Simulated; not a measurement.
**Al2CuAgTe4: complex band structure**

Wanted: the relaxed cell of Al2CuAgTe4, its band edges and its decay constants. It is built by putting Ag for part of the Cu in the AlCuTe2 structure of space group I-42d, with the volume rescaled by atomic radii. The parent structure comes from the Materials Project.

Main program and level: unnamed code; PBE DFT, plane waves, PAW files, in the first sound run; inputs show where later runs differ.

The structure was built from a prototype and need not be the compound's stable phase.

### 1. The starting structure

The structure is tetragonal, space group I-4 (No. 82). Conventional cell: a = 6.080 Å, b = 6.080 Å, c = 12.102 Å, α = 90.00°, β = 90.00°, γ = 90.00°. Nearest to Al lie 4 Te at 2.66 Å. Al has 4 Te at 2.66 Å nearest. Nearest to Ag lie 4 Te at 2.60 Å. Cu has 4 Te at 2.60 Å nearest. Nearest to Te lie 1 Cu at 2.60 Å and 1 Ag at 2.60 Å and 2 Al at 2.66 Å. It derives from AlCuTe2. Ag for part of the Cu in the AlCuTe2 structure of space group I-42d. Farther neighbours and most contacts between anions are not listed.

### 2. Cell and atoms at rest

The substituted atoms don't fit the parent's cell, so cell and atoms relax together. A small smearing keeps the run stable in case the gap closes on the way.

input.yaml

```yaml
crystal:
  lattice:
    - [-3.0399045248, 3.0399045248, 6.0509223565]
    - [3.0399045248, -3.0399045248, 6.0509223565]
    - [3.0399045248, 3.0399045248, -6.0509223565]
  atoms:
    - { symbol: Al, position: [0.5, 0.5, 0.0] }
    - { symbol: Al, position: [0.25, 0.75, 0.5] }
    - { symbol: Ag, position: [0.0, 0.0, 0.0] }
    - { symbol: Cu, position: [0.75, 0.25, 0.5] }
    - { symbol: Te, position: [0.11664375, 0.125, 0.49164375] }
    - { symbol: Te, position: [0.875, 0.36664375, 0.99164375] }
    - { symbol: Te, position: [0.375, 0.88335625, 0.00835625] }
    - { symbol: Te, position: [0.63335625, 0.625, 0.50835625] }
kpoints:
  mp_grid: { grid: [6, 6, 6] }
scf:
  occupations: { method: gaussian, width: 0.03 }
hamiltonian:
  xc: pbe
output:
  forces: true
  stress: true
relax:
  f_tol: 0.02
  max_steps: 60
  cell: {}
```

Launch:

```bash
> dft run input.yaml --threads 2 --pin off --max-ram 4096MiB --backend cpu --events-out ev --progress --plain --runs-dir out
```

Numbers of over 12 decimals in the logs are rounded to 6 here.

The program printed:

```text
Engine: dft, aarch64-unknown-linux-gnu
Pseudopotentials: kind: paw
Pseudopotential: Al, paw, valence charge 3, recommended cutoff 420 eV (normal), Al.paw
Pseudopotential: Ag, paw, valence charge 19, recommended cutoff 420 eV (normal), Ag.paw
Pseudopotential: Cu, paw, valence charge 19, recommended cutoff 420 eV (normal), Cu.paw
Pseudopotential: Te, paw, valence charge 16, recommended cutoff 420 eV (normal), Te.paw
Functional definition: PBE
  parameter kappa = 0.804
  parameter beta = 0.066725
  exchange = pbe_x(kappa = kappa, mu = beta*pi^2/3)
  correlation = pbe_c(beta = beta)
Crystal: 8 atoms, lattice volume = 223.667 Å³
Basis set: ecut = 420 eV, 4341 PW (Γ), exchange–correlation on 100×100×100 points (8 copies of the dense FFT grid, shifted against one another)
Bands: 65, of which v1, the nominal top of the filled ones, is band 54 counted from 1 (53 counted from 0)
Symmetry: 4 space group operations
Space group: I-4 (ITA 82), of the structure as read, at distance tolerance 6.1e-5 Å
k-points: 36 of 216 (time reversal used)
Non-local potential: Al, projectors of the file, l = 0: 2, l = 1: 2, l = 2: 1
Non-local potential: Ag, projectors of the file, l = 0: 3, l = 1: 2, l = 2: 2, l = 3: 1
Non-local potential: Cu, projectors of the file, l = 0: 3, l = 1: 2, l = 2: 3, l = 3: 1
Non-local potential: Te, projectors of the file, l = 0: 2, l = 1: 2, l = 2: 2, l = 3: 2
PAW form: soft (Blöchl's): semilocal exchange-correlation on the pseudo side does not see the compensation charge
PAW one-centre angular grid: Al, 110 points (default); XC on 64 Gauss nodes
PAW one-centre angular grid: Ag, 590 points (default); XC on 64 Gauss nodes
PAW one-centre angular grid: Cu, 590 points (default); XC on 64 Gauss nodes
PAW one-centre angular grid: Te, 590 points (default); XC on 64 Gauss nodes
Initial density: superposition of atomic densities (neutral atoms: chi_scale 0, normalization atom), corrected by the library's trained network
Initial wavefunctions: pseudopotential atomic-orbital guess
Functional: x = pbe(κ = 0.804, μ = 0.219515), c = pbe(β = 0.066725)
SCF iter   1: F=—  HF=-43212.854164 eV  |F-HF|=—  |Δ(HF+E_count)|=         —  Δρ=7.75e-4  dr2=1.35e-3  ethr=1.77e-3  ⟨swp⟩=7.4  Hψ=9653  notcnv=0  defer=11
preconditioner: auto → Resta (q_TF=auto, 2.417 Å⁻¹)  ε∞=5.8  [insulator: Δε(μ)=1.067 eV  Ē_g=8.163 eV  σ=0.030 eV  W_gap=1.00  n_scr=60 (ndim 8)  ℏωp=17.9 eV  f_vac=0.070  D(μ)=0.00/eV (n_scr^D=0)  ε∞_Penn≈5.8]
SCF iter   2: F=—  HF=-43212.855538 eV  |F-HF|=—  |Δ(HF+E_count)|=   1.37e-3  Δρ=5.94e-4  dr2=6.91e-4  ethr=1.25e-6  ⟨swp⟩=3.0  Hψ=5515  notcnv=0  defer=118
SCF iter   3: F=—  HF=-43212.855718 eV  |F-HF|=—  |Δ(HF+E_count)|=   1.80e-4  Δρ=5.88e-4  dr2=5.53e-4  ethr=6.40e-7  ⟨swp⟩=2.0  Hψ=4119  notcnv=0  defer=118
SCF iter   4: F=—  HF=-43212.855686 eV  |F-HF|=—  |Δ(HF+E_count)|=   3.14e-5  Δρ=1.24e-4  dr2=3.02e-5  ethr=5.12e-7  ⟨swp⟩=2.0  Hψ=4115  notcnv=0  defer=118
SCF iter   5: F=—  HF=-43212.855668 eV  |F-HF|=—  |Δ(HF+E_count)|=   1.85e-5  Δρ=4.50e-5  dr2=6.15e-6  ethr=2.80e-8  ⟨swp⟩=2.0  Hψ=2680  notcnv=0  defer=118
SCF iter   6: F=—  HF=-43212.855673 eV  |F-HF|=—  |Δ(HF+E_count)|=   5.46e-6  Δρ=1.42e-5  dr2=5.46e-7  ethr=5.69e-9  ⟨swp⟩=2.0  Hψ=3111  notcnv=0  defer=118
SCF iter   7: F=—  HF=-43212.855674 eV  |F-HF|=—  |Δ(HF+E_count)|=   7.08e-7  Δρ=7.74e-6  dr2=1.54e-7  ethr=5.05e-10  ⟨swp⟩=2.0  Hψ=3939  notcnv=0  defer=118
SCF iter   8: F=-43212.855674 eV  HF=-43212.855674 eV  |F-HF|=3.80e-9  |Δ(HF+E_count)|=   1.63e-7  Δρ=3.01e-6  dr2=1.85e-8  ethr=9.26e-11  ⟨swp⟩=4.9  Hψ=7996  notcnv=0
SCF 1 converged in 8 iterations: F = -43212.855674 eV  dr2 = 1.85e-8
  greatest PAW one-centre occupation: 1.000 electrons in one spin orbital (limit 2), on the Ag atom at site 2 (counted from 0), in its partial waves of l = 0
relax step   1: F+E_penalty+E_count = -43212.85567426 eV  Δ(F+E_penalty+E_count) = +0.000e0 eV  max|allowed force component| = 7.690e-1 eV/Å  Δτ_max = 0.0000 Å  P = +3.626 GPa  Ω = 223.667 Å³  (8 SCF iters, dr2 threshold 1.00e-7 eV, accepted)
Crystal: 8 atoms, lattice volume = 240.811 Å³
Basis set: ecut = 420 eV, 4749 PW (Γ), exchange–correlation on 100×100×100 points (8 copies of the dense FFT grid, shifted against one another)
Initial density: handed on by an earlier stage of this run
Initial wavefunctions: those handed on with the density
iter 1 solved again at ethr=2.10e-4 eV; its pass at ethr=3.10e-3 eV (dr2=2.27e-1 eV) is discarded
SCF iter   1: F=—  HF=-43213.279371 eV  |F-HF|=—  |Δ(HF+E_count)|=         —  Δρ=9.42e-3  dr2=2.36e-1  ethr=2.10e-4  ⟨swp⟩=2.4  Hψ=11528  notcnv=0
preconditioner: auto → Resta (q_TF=auto, 2.387 Å⁻¹)  ε∞=5.8  [insulator: Δε(μ)=1.000 eV  Ē_g=7.876 eV  σ=0.030 eV  W_gap=1.00  n_scr=60 (ndim 8)  ℏωp=17.3 eV  f_vac=0.103  D(μ)=0.00/eV (n_scr^D=0)  ε∞_Penn≈5.8]
SCF iter   2: F=—  HF=-43213.235779 eV  |F-HF|=—  |Δ(HF+E_count)|=   4.36e-2  Δρ=4.42e-3  dr2=3.66e-2  ethr=2.10e-4  ⟨swp⟩=3.0  Hψ=4751  notcnv=0  defer=1
SCF iter   3: F=—  HF=-43213.236266 eV  |F-HF|=—  |Δ(HF+E_count)|=   4.87e-4  Δρ=3.88e-3  dr2=2.45e-2  ethr=3.39e-5  ⟨swp⟩=2.0  Hψ=4788  notcnv=0  defer=164
SCF iter   4: F=—  HF=-43213.235104 eV  |F-HF|=—  |Δ(HF+E_count)|=   1.16e-3  Δρ=2.65e-3  dr2=1.25e-2  ethr=2.27e-5  ⟨swp⟩=2.0  Hψ=4342  notcnv=0  defer=164
SCF iter   5: F=—  HF=-43213.233840 eV  |F-HF|=—  |Δ(HF+E_count)|=   1.26e-3  Δρ=9.05e-4  dr2=1.72e-3  ethr=1.16e-5  ⟨swp⟩=2.0  Hψ=2668  notcnv=0  defer=167
SCF iter   6: F=—  HF=-43213.234007 eV  |F-HF|=—  |Δ(HF+E_count)|=   1.67e-4  Δρ=1.45e-4  dr2=6.37e-5  ethr=1.59e-6  ⟨swp⟩=2.0  Hψ=2946  notcnv=0  defer=167
SCF iter   7: F=—  HF=-43213.234028 eV  |F-HF|=—  |Δ(HF+E_count)|=   2.17e-5  Δρ=2.83e-5  dr2=3.04e-6  ethr=5.90e-8  ⟨swp⟩=2.0  Hψ=3148  notcnv=0  defer=164
SCF iter   8: F=-43213.234033 eV  HF=-43213.234033 eV  |F-HF|=1.83e-7  |Δ(HF+E_count)|=   4.41e-6  Δρ=1.59e-5  dr2=5.48e-7  ethr=7.41e-10  ⟨swp⟩=5.0  Hψ=8363  notcnv=0
SCF 2 converged in 8 iterations: F = -43213.234033 eV  dr2 = 5.48e-7
relax step   2: F+E_penalty+E_count = -43213.23403264 eV  Δ(F+E_penalty+E_count) = -3.784e-1 eV  max|allowed force component| = 3.148e-1 eV/Å  Δτ_max = 0.1950 Å  P = -0.455 GPa  Ω = 240.811 Å³  energy of the carried Pulay correction = -3.758e-3 eV  (8 SCF iters, dr2 threshold 8.00e-7 eV, accepted)
Crystal: 8 atoms, lattice volume = 240.025 Å³
Basis set: ecut = 420 eV, 4709 PW (Γ), exchange–correlation on 100×100×100 points (8 copies of the dense FFT grid, shifted against one another)
iter 1 solved again at ethr=1.01e-5 eV; its pass at ethr=3.10e-3 eV (dr2=1.09e-2 eV) is discarded
SCF iter   1: F=—  HF=-43213.296307 eV  |F-HF|=—  |Δ(HF+E_count)|=         —  Δρ=2.25e-3  dr2=1.14e-2  ethr=1.01e-5  ⟨swp⟩=3.0  Hψ=11273  notcnv=0
preconditioner: auto → Resta (q_TF=auto, 2.388 Å⁻¹)  ε∞=5.9  [insulator: Δε(μ)=0.928 eV  Ē_g=7.799 eV  σ=0.030 eV  W_gap=1.00  n_scr=60 (ndim 8)  ℏωp=17.3 eV  f_vac=0.088  D(μ)=0.00/eV (n_scr^D=0)  ε∞_Penn≈5.9]
SCF iter   2: F=—  HF=-43213.294911 eV  |F-HF|=—  |Δ(HF+E_count)|=   1.40e-3  Δρ=1.42e-3  dr2=3.17e-3  ethr=1.01e-5  ⟨swp⟩=2.0  Hψ=3384  notcnv=0
SCF iter   3: F=—  HF=-43213.294772 eV  |F-HF|=—  |Δ(HF+E_count)|=   1.39e-4  Δρ=1.28e-3  dr2=2.78e-3  ethr=2.93e-6  ⟨swp⟩=2.0  Hψ=4385  notcnv=0
SCF iter   4: F=—  HF=-43213.294339 eV  |F-HF|=—  |Δ(HF+E_count)|=   4.33e-4  Δρ=3.41e-4  dr2=2.31e-4  ethr=2.57e-6  ⟨swp⟩=2.0  Hψ=4212  notcnv=0
SCF iter   5: F=—  HF=-43213.294334 eV  |F-HF|=—  |Δ(HF+E_count)|=   4.70e-6  Δρ=1.05e-4  dr2=2.95e-5  ethr=2.14e-7  ⟨swp⟩=2.0  Hψ=2717  notcnv=0
SCF iter   6: F=—  HF=-43213.294340 eV  |F-HF|=—  |Δ(HF+E_count)|=   5.70e-6  Δρ=1.93e-5  dr2=1.05e-6  ethr=2.73e-8  ⟨swp⟩=2.0  Hψ=3109  notcnv=0
SCF iter   7: F=-43213.294341 eV  HF=-43213.294341 eV  |F-HF|=2.35e-7  |Δ(HF+E_count)|=   1.19e-6  Δρ=1.75e-5  dr2=6.23e-7  ethr=7.41e-10  ⟨swp⟩=4.8  Hψ=7421  notcnv=0
SCF 3 converged in 7 iterations: F = -43213.294341 eV  dr2 = 6.23e-7
relax step   3: F+E_penalty+E_count = -43213.29434051 eV  Δ(F+E_penalty+E_count) = -6.031e-2 eV  max|allowed force component| = 8.403e-2 eV/Å  Δτ_max = 0.0522 Å  P = -0.433 GPa  Ω = 240.025 Å³  energy of the carried Pulay correction = -3.592e-3 eV  (7 SCF iters, dr2 threshold 8.00e-7 eV, accepted)
[...]
relax step   4: F+E_penalty+E_count = -43213.30089213 eV  Δ(F+E_penalty+E_count) = -6.552e-3 eV  max|allowed force component| = 2.067e-2 eV/Å  Δτ_max = 0.0140 Å  P = +0.123 GPa  Ω = 237.038 Å³  energy of the carried Pulay correction = -2.955e-3 eV  (6 SCF iters, dr2 threshold 6.40e-7 eV, accepted)
[...]
relax step   5: F+E_penalty+E_count = -43213.30119858 eV  Δ(F+E_penalty+E_count) = -3.065e-4 eV  max|allowed force component| = 1.249e-3 eV/Å  Δτ_max = 0.0033 Å  P = -0.006 GPa  Ω = 237.662 Å³  energy of the carried Pulay correction = -3.089e-3 eV  (6 SCF iters, dr2 threshold 5.75e-8 eV, accepted)
Basis set: ecut = 420 eV, 4661 PW (Γ), exchange–correlation on 108×108×108 points (8 copies of the dense FFT grid, shifted against one another)
Initial wavefunctions: pseudopotential atomic-orbital guess (no wavefunctions were taken with the density)
iter 1 solved again at ethr=2.99e-7 eV; its pass at ethr=3.10e-3 eV (dr2=3.23e-4 eV) is discarded
SCF iter   1: F=—  HF=-43213.293970 eV  |F-HF|=—  |Δ(HF+E_count)|=         —  Δρ=4.10e-4  dr2=1.22e-5  ethr=2.99e-7  ⟨swp⟩=4.0  Hψ=16038  notcnv=0
preconditioner: auto → Resta (q_TF=auto, 2.392 Å⁻¹)  ε∞=5.9  [insulator: Δε(μ)=0.952 eV  Ē_g=7.850 eV  σ=0.030 eV  W_gap=1.00  n_scr=60 (ndim 8)  ℏωp=17.4 eV  f_vac=0.085  D(μ)=0.00/eV (n_scr^D=0)  ε∞_Penn≈5.9]
SCF iter   2: F=—  HF=-43213.301664 eV  |F-HF|=—  |Δ(HF+E_count)|=   7.69e-3  Δρ=2.07e-4  dr2=2.68e-6  ethr=1.13e-8  ⟨swp⟩=2.0  Hψ=3276  notcnv=0
SCF iter   3: F=—  HF=-43213.304315 eV  |F-HF|=—  |Δ(HF+E_count)|=   2.65e-3  Δρ=2.02e-5  dr2=1.09e-7  ethr=2.48e-9  ⟨swp⟩=2.9  Hψ=4274  notcnv=0
SCF iter   4: F=—  HF=-43213.304338 eV  |F-HF|=—  |Δ(HF+E_count)|=   2.24e-5  Δρ=4.01e-6  dr2=4.79e-8  ethr=1.01e-10  ⟨swp⟩=2.0  Hψ=4104  notcnv=0
SCF iter   5: F=—  HF=-43213.304338 eV  |F-HF|=—  |Δ(HF+E_count)|=   1.71e-7  Δρ=1.45e-6  dr2=1.19e-8  ethr=4.43e-11  ⟨swp⟩=2.1  Hψ=4053  notcnv=0
SCF iter   6: F=—  HF=-43213.304338 eV  |F-HF|=—  |Δ(HF+E_count)|=   9.12e-9  Δρ=1.89e-6  dr2=6.98e-9  ethr=1.11e-11  ⟨swp⟩=2.0  Hψ=3276  notcnv=0
SCF iter   7: F=—  HF=-43213.304338 eV  |F-HF|=—  |Δ(HF+E_count)|=   1.33e-9  Δρ=1.24e-6  dr2=3.43e-9  ethr=6.47e-12  ⟨swp⟩=2.0  Hψ=4284  notcnv=0
SCF iter   8: F=—  HF=-43213.304338 eV  |F-HF|=—  |Δ(HF+E_count)|=   5.84e-9  Δρ=3.26e-7  dr2=1.63e-10  ethr=3.18e-12  ⟨swp⟩=2.0  Hψ=3252  notcnv=0
SCF iter   9: F=-43213.304338 eV  HF=-43213.304338 eV  |F-HF|=7.28e-12  |Δ(HF+E_count)|=  2.98e-10  Δρ=5.30e-8  dr2=5.94e-12  ethr=1.00e-12  ⟨swp⟩=5.0  Hψ=7680  notcnv=0
SCF 6 converged in 9 iterations: F = -43213.304338 eV  dr2 = 5.94e-12
relax step   6: F+E_penalty+E_count = -43213.30433795 eV  Δ(F+E_penalty+E_count) = -3.139e-3 eV  max|allowed force component| = 1.269e-3 eV/Å  Δτ_max = 0.0000 Å  P = -0.006 GPa  Ω = 237.662 Å³  stress off target by 9.59e-3 GPa  SCF on the basis re-selected at this cell (its energy is not comparable with the rows above)  (9 SCF iters)
basis re-selected at this cell: Δ(F+E_penalty+E_count) = -3.139e-3 eV, ΔP = +0.000 GPa vs the last step (what re-selecting the basis moved, of the pressure what is left beyond the Pulay correction that the steps carried, after the strain that the cell walked since its last selection, with what the two solves' SCF thresholds leave and, on support functions, any second-order correction that the steps lacked; it is no measure of the basis error at this ecutwfc). The dense FFT grid was sized anew with the basis: this SCF ran on 54×54×54 points, the steps before it on 50×50×50, so part of this shift can come from that change (see relax.cell in the input reference). [rest of the remark cut]
SCF converged after 9 iterations
Free energy (F): -43213.304338 eV
Harris-Foulkes:  -43213.304338 eV  (|F-HF|=7.28e-12)
Internal energy: -43213.304338 eV  (E = F + TS)
E sigma→0 (E₀):  -43213.304338 eV
Fermi energy:    7.640406 eV
--- Per-component energies (eV) ---
  E_band       = -2048.334279
  E_kinetic    = 1592.888209
  E_local      = -16306.300447  (includes V_loc(G=0)·N_el)
  E_nonlocal   = -738.611294
  E_hartree    = 8317.689063
  E_xc         = -846.736791
  E_vxc        = -819.297844  (∫ρ·V_xc dr)
  E_paw        = -25161.176552  (= ΣΔE_a)
  E_vpaw       = -2412.390793  (= ΣTr[D̂ρ^β])
  E_aug_tail   = -0.000134  (compensation charges beyond the density's cutoff)
  E_ewald      = -10071.056393
  E_smearing   = -0.000000  (= −TS)
  E_closure    = 0.000000  (closes the sum)
  Σ components = -43213.304338   (vs F -43213.304338, Δ=0.00e0)
--- Forces (eV/Å), atoms counted from 1 ---
  atom   1  Al    -0.00000000     0.00000000     0.00000000
  atom   2  Al     0.00000000    -0.00000000     0.00000000
  atom   3  Ag    -0.00000000     0.00000000     0.00000000
  atom   4  Cu    -0.00000000    -0.00000000     0.00000000
  atom   5  Te    -0.00032708    -0.00016369    -0.00126858
  atom   6  Te    -0.00016369     0.00032708     0.00126858
  atom   7  Te     0.00016369    -0.00032708     0.00126858
  atom   8  Te     0.00032708     0.00016369    -0.00126858
  max |Σ_I F_I| component: 1.54e-17 eV/Å
--- Stress (GPa, compression-positive) ---
       -0.009593      -0.000002      -0.000000
        0.000002      -0.009593      -0.000000
       -0.000000      -0.000000       0.001479
  P = ⅓ Tr σ = -0.0059 GPa (-0.059 kbar)
--- Relaxed structure (5 steps of the walk, 5 accepted, 1 SCFs on fresh bases) ---
  F+E_penalty+E_count = -43213.30433795 eV   max|allowed force component| = 1.269e-3 eV/Å   (the final SCF, on the basis selected at the relaxed cell)
  cell:  # Å, volume = 237.6623 Å³
    - [-3.117497, 3.117497, 6.113475]
    - [3.117497, -3.117497, 6.113475]
    - [3.117497, 3.117497, -6.113475]
  atoms:
    - { symbol: Al, position: [0.5, 0.5, 6.731894320598836e-19] }
    - { symbol: Al, position: [0.250000, 0.75, 0.5] }
    - { symbol: Ag, position: [2.7640890587889378e-19, 3.9678052618098455e-19, 6.731894320598783e-19] }
    - { symbol: Cu, position: [0.75, 0.250000, 0.5] }
    - { symbol: Te, position: [0.124964, 0.131837, 0.517936] }
    - { symbol: Te, position: [0.868163, 0.386099, 0.993127] }
    - { symbol: Te, position: [0.392972, 0.875036, 0.00687277] }
    - { symbol: Te, position: [0.613901, 0.607028, 0.482064] }
```

The job ended after 2.4 min (2 threads of Arm Neoverse V2, shared host; peak memory 0.81 GiB).

The steps of the relaxation:

```csv
step,energy less that of the first step (eV),largest force component (eV/Å),pressure (GPa),volume (Å³)
1,0.0000,0.7690,3.63,223.67
2,-0.3784,0.3148,-0.46,240.81
3,-0.4387,0.0840,-0.43,240.02
4,-0.4452,0.0207,0.12,237.04
5,-0.4455,0.0012,-0.01,237.66
6*,-0.4487,0.0013,-0.01,237.66
```

Relaxation steps marked * repeat the geometry before them on a plane-wave basis chosen anew for their cell, so energy and pressure can jump there.

The run keeps the 4 symmetry operations that it works with, so distortions that break them were not tested.

```csv
"conventional cell, symmetrised",before,after,change
a (Å),6.080,6.235,+2.6 %
b (Å),6.080,6.235,+2.6 %
c (Å),12.102,12.227,+1.0 %
volume (Å³/atom),27.96,29.71,+6.3 %
```

The atoms that moved most (Å, as changes of fractional coordinates times the final cell):

```csv
atom,dx,dy,dz,length
Te8,-0.077,-0.087,-0.068,0.135
Te5,0.077,0.087,-0.068,0.135
Te6,0.087,-0.077,0.068,0.135
Te7,-0.087,0.077,0.068,0.135
```

Numbers from this step:

```
free energy  : -43213.3043 eV
Fermi energy : 7.640 eV
pressure     : -0.005902 GPa
```

The largest force component on a free atom ends at 0.0013 eV/Å.

### 3. Band edges

The energy window and the wavevectors of the next steps follow from the band edges, so these are searched first, off the mesh as well.

input.yaml

```yaml
crystal:
  lattice:
    - [-3.1174972057, 3.1174972057, 6.1134752339]
    - [3.1174972057, -3.1174972057, 6.1134752339]
    - [3.1174972057, 3.1174972057, -6.1134752339]
  atoms:
    - { symbol: Al, position: [0.5, 0.5, 0.0] }
    - { symbol: Al, position: [0.25, 0.75, 0.5] }
    - { symbol: Ag, position: [0.0, 0.0, 0.0] }
    - { symbol: Cu, position: [0.75, 0.25, 0.5] }
    - { symbol: Te, position: [0.1249643136, 0.1318370839, 0.5179359463] }
    - { symbol: Te, position: [0.8681629161, 0.3860988624, 0.9931272297] }
    - { symbol: Te, position: [0.3929716327, 0.8750356864, 0.0068727703] }
    - { symbol: Te, position: [0.6139011376, 0.6070283673, 0.4820640537] }
kpoints:
  mp_grid: { grid: [6, 6, 6] }
  band_path: { path: [VBM, CBM], npoints: 30 }
scf:
  occupations: { method: fixed }
hamiltonian:
  xc: pbe
output:
  eigenvalues: true
  write_potential: true
  write_density: true
  volumetric_format: npy
```

The program printed:

```text
[...]
Crystal: 8 atoms, lattice volume = 237.662 Å³
Basis set: ecut = 420 eV, 4661 PW (Γ)
Bands: 65, of which v1, the nominal top of the filled ones, is band 54 counted from 1 (53 counted from 0)
Symmetry: 4 space group operations
[...]
k-points: 36 of 216 (time reversal used)
[...]
SCF iter   1: F=—  HF=-43213.302850 eV  |F-HF|=—  |Δ(HF+E_count)|=         —  Δρ=8.73e-4  dr2=2.25e-3  ethr=1.77e-3  ⟨swp⟩=5.0  Hψ=7679  notcnv=0  defer=317
[...]
SCF iter   8: F=-43213.304396 eV  HF=-43213.304396 eV  |F-HF|=6.11e-8  |Δ(HF+E_count)|=   1.75e-7  Δρ=6.05e-6  dr2=7.12e-8  ethr=9.26e-11  ⟨swp⟩=10.5  Hψ=11464  notcnv=0
SCF 1 converged in 8 iterations: F = -43213.304396 eV  dr2 = 7.12e-8
[...]
NSCF: frozen V_eff on 36 k-points
[...]
SCF converged after 8 iterations
Free energy (F): -43213.304396 eV
[...]
Internal energy: -43213.304396 eV  (E = F + TS)
E sigma→0 (E₀):  -43213.304396 eV
Fermi energy:    7.164871 eV
[...]
--- Band table (eV; the first three rows and the last of 36) ---
  k-point 0: bands = [... 50 lower, 5.6414, 7.0691, 7.0691, 7.1649, 8.1160, 9.0212, 9.3432, 10.5420, ... 7 higher]
  k-point 1: bands = [... 50 lower, 5.8406, 6.1439, 6.8394, 7.0139, 8.8871, 9.3348, 10.1773, 10.3684, ... 7 higher]
  k-point 2: bands = [... 50 lower, 5.9222, 6.0718, 6.5613, 6.8827, 9.1277, 9.3985, 9.8105, 10.4317, ... 7 higher]
  k-point 35: bands = [... 50 lower, 5.9013, 6.0359, 6.4088, 6.4088, 8.9784, 9.0514, 9.0676, 9.0676, ... 7 higher]
```

Run time: 1.7 min. Hardware: 2 threads; peak memory 0.75 GiB.

Numbers from this step:

* free energy: -43213.3044 eV
* Fermi energy: 7.165 eV
* gap on the k-mesh: 0.9511 eV
* gap on path: 0.9511 eV, by band count; negative where bands overlap
* direct gap on path: 0.9511 eV
* edge places on path: 0, 0 1/A along the path

Levels at VBM (eV): -6.11, -5.05, -4.22, -4.12, -3.99, -3.99, -3.97, -3.50, -3.36, -3.36, -3.33, -2.86, -2.64, -2.64, -2.00, -1.80, -1.66, -1.66, -1.52, -0.10, -0.10, 0.00, 0.95, 1.86, 2.18, 3.38, 3.38, 3.64, 4.23, 4.35, 4.35, 4.57, 5.50.

The searched edges give 0.951 eV, as on the mesh.

(Continued in part 2 of 3.)

[Logs are printed without paths, hosts, clocks, repeated set-up lines and the standing remarks that a program may print on its own settings, such as how far it seeks lower states.]

[Hosts, paths, dates, database ids (printed as entryN), source tags and the programs' standing remarks are cut or masked in the printed files.]
